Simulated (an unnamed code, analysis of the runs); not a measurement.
# Scatterers in a Pb chain started as a strip of triangles, part 2 of 2

Wanted: T(E), conductance and thermopower of the chain with each of a few defects.

unnamed code; DFT LDA, plane waves, PAW; relaxation of a chain's period (the session's first sound run).

So far, conductance of the junction (G₀): step 5 (transmission) 0.847. Also conductance of the lead as this run defines it (G₀): step 3 (bands of the perfect wire) 2.33.

### 6. Landauer integrals

This step: Landauer integrals over the computed T(E), interpolated linearly between its energies (analysis of the runs above).

Conductance and thermopower are moments of T(E) over the thermal window; sliding the window along E stands for a gate that leaves T(E) rigid.

This step gave:

* conductance at 300 K, interpolated from T(E): 0.8472 G₀
* thermopower at 300 K: 17.05 μV/K
* Lorenz number over L0: 1.166
* spin polarisation of the transmission: 67.45 %

T(E) held rigid; rough near sharp steps of T(E). The conductance at 300 K by shift of the leads' level:

```tsv
shift of the leads' level (eV)	conductance at 300 K (G₀)
-1.65	1.86
-1.55	2.19
-1.45	2.49
-1.40	2.55
-1.30	2.64
-1.20	2.57
-1.10	2.54
-1.05	2.53
-0.95	2.41
-0.85	2.26
-0.75	2.18
-0.65	2.14
-0.60	2.20
-0.50	2.27
-0.40	2.25
-0.30	2.16
-0.20	1.96
-0.15	1.76
-0.05	1.01
0.05	0.800
0.15	0.782
0.20	0.782
0.30	0.794
0.40	0.992
0.50	1.34
0.60	1.54
0.65	1.64
0.75	1.79
0.85	1.65
0.95	1.38
1.05	1.34
1.10	1.43
1.20	1.45
1.30	2.12
1.40	2.72
1.45	2.87
1.55	2.97
1.65	2.98
```

T(E) held rigid; rough near sharp steps of T(E). The thermopower at 300 K by shift of the leads' level:

shift of the leads' level (eV), thermopower at 300 K (μV/K) and a bar from the least value:
```
    -1.65       -6.4 #########
    -1.55      -14.1 ######
    -1.40       -3.8 ###########
    -1.30        0.1 ############
    -1.20        1.9 #############
    -1.10        0.4 #############
    -0.95        4.6 ##############
    -0.85        3.8 ##############
    -0.75        1.7 #############
    -0.65       -0.8 ############
    -0.50       -0.5 ############
    -0.40        1.7 #############
    -0.30        4.7 ##############
    -0.15       23.8 #######################
    -0.05       37.9 ##############################
     0.05        5.8 ###############
     0.15        0.5 #############
     0.30       -6.3 #########
     0.40      -24.5 #
     0.50      -14.5 ######
     0.65       -9.2 ########
     0.75       -0.7 ############
     0.85       10.3 #################
     0.95       14.4 ###################
     1.10       -1.8 ###########
     1.20      -16.6 #####
     1.30      -26.4 
     1.40      -10.5 #######
     1.55       -0.8 ############
     1.65       -1.0 ############
```

The two levels move by half the bias each and T(E) is held rigid. Table of current from the zero-bias T(E) by bias:

```tsv
bias (V)	current from the zero-bias T(E) (μA)
0.000	0
0.100	6.71
0.200	14.3
0.300	23.5
0.400	33.8
0.500	44.7
0.600	55.9
0.700	67.6
0.800	79.8
0.900	92.8
1.000	106
1.100	121
1.200	135
1.300	150
1.400	164
1.500	180
1.600	195
1.700	210
1.800	226
1.900	240
2.000	255
```

By hand, Mott's formula: S = −(π²k²T/3e) d ln T/dE, and π²k²T/3e = 7.33 μV/K × eV at 300 K. The computed T is 1.91 at -0.075 eV and 1.57 at +0.065 eV (both spins added), so d ln T/dE ≈ -1.38 per eV and S ≈ 10.1 μV/K, against 17.0 from the integrals. The two differ since ln T is not straight over the thermal window.

The thermopower is 17.0 μV/K. The Lorenz ratio is 1.17, where the Wiedemann-Franz law gives 1. Moving the level by up to 0.1 eV either way gives 1.8 to 41 μV/K.

### 7. A repeat with changed settings: output.transmission.temperature = 900.0

This step: DFT LDA, plane waves, PAW; transmission of a junction in a chain; changed: output.transmission.temperature = 900.0 (unnamed code).

The atoms of the transmission run (one Pb replaced by Mo) are kept and the input is varied, to see whether the result depends on it. The ELF is not written this time.

Input file input.yaml:

```yaml
crystal:
  lattice:
    - [9.0, 0.0, 0.0]
    - [0.0, 7.5, 0.0]
    - [0.0, 0.0, 27.8547801871]
  atoms:
    - { symbol: Pb, position: [0.350023945, 0.5, -1.0e-10] }
    - { symbol: Pb, position: [0.649976055, 0.5, 0.0555555559] }
    - { symbol: Pb, position: [0.350023945, 0.5, 0.1111111109] }
    - { symbol: Pb, position: [0.649976055, 0.5, 0.1666666669] }
    - { symbol: Pb, position: [0.350023945, 0.5, 0.2222222219] }
    - { symbol: Pb, position: [0.649976055, 0.5, 0.2777777779] }
    - { symbol: Pb, position: [0.3946800632, 0.5, 0.3481302677] }
    - { symbol: Pb, position: [0.7060149459, 0.5, 0.3915345213], spin: -0.05 }
    - { symbol: Mo, position: [0.4356475162, 0.5, 0.4459887883], spin: 1.84 }
    - { symbol: Pb, position: [0.7070827589, 0.5, 0.4991738507], spin: -0.05 }
    - { symbol: Pb, position: [0.3963795601, 0.5, 0.5436805195] }
    - { symbol: Pb, position: [0.6545201904, 0.5, 0.6139230991] }
    - { symbol: Pb, position: [0.350023945, 0.5, 0.6666666669] }
    - { symbol: Pb, position: [0.649976055, 0.5, 0.7222222219] }
    - { symbol: Pb, position: [0.350023945, 0.5, 0.7777777779] }
    - { symbol: Pb, position: [0.649976055, 0.5, 0.8333333329] }
    - { symbol: Pb, position: [0.350023945, 0.5, 0.8888888889] }
    - { symbol: Pb, position: [0.649976055, 0.5, 0.9444444444] }
magnetization:
  spin_polarized: true
kpoints:
  mp_grid: { grid: [1, 1, 5] }
scf:
  occupations: { method: fermi_dirac, width: 0.05 }
hamiltonian:
  xc: lda
output:
  transmission:
    e_range: [-2, 2]
    de: 0.035
    kmesh: [1, 1]
    reduced_basis: true
    leads: [[16, 0]]
    temperature: 900.0
  dos: { projected: true, e_range: [-4, 3] }
  write_potential: true
  write_density: true
  volumetric_format: npy
```

Launch:

```
$ dft run input.yaml --threads 4 --pin off --max-ram 8192MiB --backend cpu --events-out ev --progress --plain --runs-dir out
```

It took 1.7 min on 4 threads of AMD EPYC 9R45, shared host; peak memory 5.7 GiB; 5.5 min of CPU time.

This step gave:

| Property | Result |
| --- | --- |
| conductance of the junction | 1.071 G₀ |

Transmission against energy, zero at the Fermi level:

```tsv
energy (eV)	spin up	spin down
-2.000	1.87	1.87
-1.895	1.86	1.88
-1.790	1.83	1.87
-1.685	1.76	1.86
-1.615	1.89	1.87
-1.510	2.94	1.91
-1.405	3.10	1.99
-1.335	3.22	2.09
-1.300	3.19	2.15
-1.195	2.66	2.42
-1.090	2.45	2.66
-1.020	2.33	2.71
-0.985	2.25	2.70
-0.915	2.08	2.62
-0.810	1.98	2.44
-0.705	2.06	2.28
-0.600	2.34	2.17
-0.495	2.47	2.10
-0.425	2.49	2.05
-0.390	2.48	2.03
-0.285	2.38	1.94
-0.215	2.24	1.84
-0.110	1.86	1.37
-0.005	1.36	0.264
0.100	1.27	0.293
0.205	1.16	0.408
0.310	0.971	0.581
0.415	1.31	0.749
0.485	1.75	0.919
0.590	1.88	1.14
0.695	1.85	1.66
0.800	1.64	1.94
0.905	1.11	1.91
1.010	1.00	0.909
1.115	1.35	1.66
1.185	1.66	0.891
1.290	2.31	1.86
1.395	3.09	2.40
1.500	3.40	2.53
1.605	3.36	2.59
1.710	3.33	2.67
1.815	3.34	3.23
1.885	3.37	3.56
1.955	3.40	3.52
```

Table of open channels of the lead by energy, zero at the Fermi level:

```tsv
energy (eV)	spin up	spin down
-2.00	2	2
-1.90	2	2
-1.79	2	2
-1.69	3	3
-1.58	4	4
-1.48	4	4
-1.37	4	4
-1.23	4	4
-1.12	4	4
-1.02	4	4
-0.92	4	4
-0.81	4	4
-0.70	4	4
-0.60	4	4
-0.49	4	4
-0.39	4	4
-0.28	4	4
-0.18	4	4
-0.07	4	2
-0.01	2	2
0.07	2	2
0.17	2	2
0.28	2	2
0.38	2	2
0.48	3	3
0.59	3	3
0.69	3	3
0.80	3	3
0.91	3	3
1.01	3	3
1.11	3	3
1.22	3	3
1.36	5	5
1.47	5	5
1.57	5	5
1.68	5	5
1.78	5	5
1.89	5	5
1.99	5	5
```

It took 1.7 min against 1.7 min for the run it varies, and the conductance is 1.07 G₀ against 0.847 G₀.

Side by side:

```tsv
quantity	this run	the run it varies	difference
conductance of the junction (G₀)	1.0708	0.84676	0.224
```

One result that differs is the conductance of the junction, 1.07 G₀ against 0.847 G₀.

### 8. What came out

| Item | Value |
| --- | --- |
| conductance of the perfect wire | 2.33 G₀ |
| conductance, one Pb replaced by Mo | 0.847 G₀ |
| thermopower, one Pb replaced by Mo | 17.0 μV/K |
| spin polarisation of T at the Fermi level, one Pb replaced by Mo | 67.4 % |

What this shows: Summed over the computed window, 57 % of the lead's open channels pass the defect; the conductance at 300 K is 0.847 G₀. With one Pb replaced by Mo, 40 % of the conductance of that run's own lead (2.10 G₀) is left, but 36 % of the perfect wire's own run (2.33 G₀): the two leads differ, so the share is not well defined. Transport is coherent and elastic here: the atoms are frozen, so scattering by vibrations plays no part. The free region is short: held atoms still bear up to 0.4 eV/Å after a relaxation, and in that cell it isn't centred on the defect. Spin-orbit coupling is left out, which matters for the bands of heavy atoms. No search over magnetic orders was made; another may lie lower. In 2 runs the program finds the step of the lead's Hamiltonian too large, so longer leads may change the transmission. One term of the program's error estimate for a conductance, of a junction or of the perfect wire, reaches 62 % in this session.

[Logs are printed without paths, hosts, clocks, repeated set-up lines and the standing remarks that a program may print on its own settings, such as how far it seeks lower states.]

[Hosts, paths, dates, database ids (printed as entryN), source tags and the programs' standing remarks are cut or masked in the printed files.]
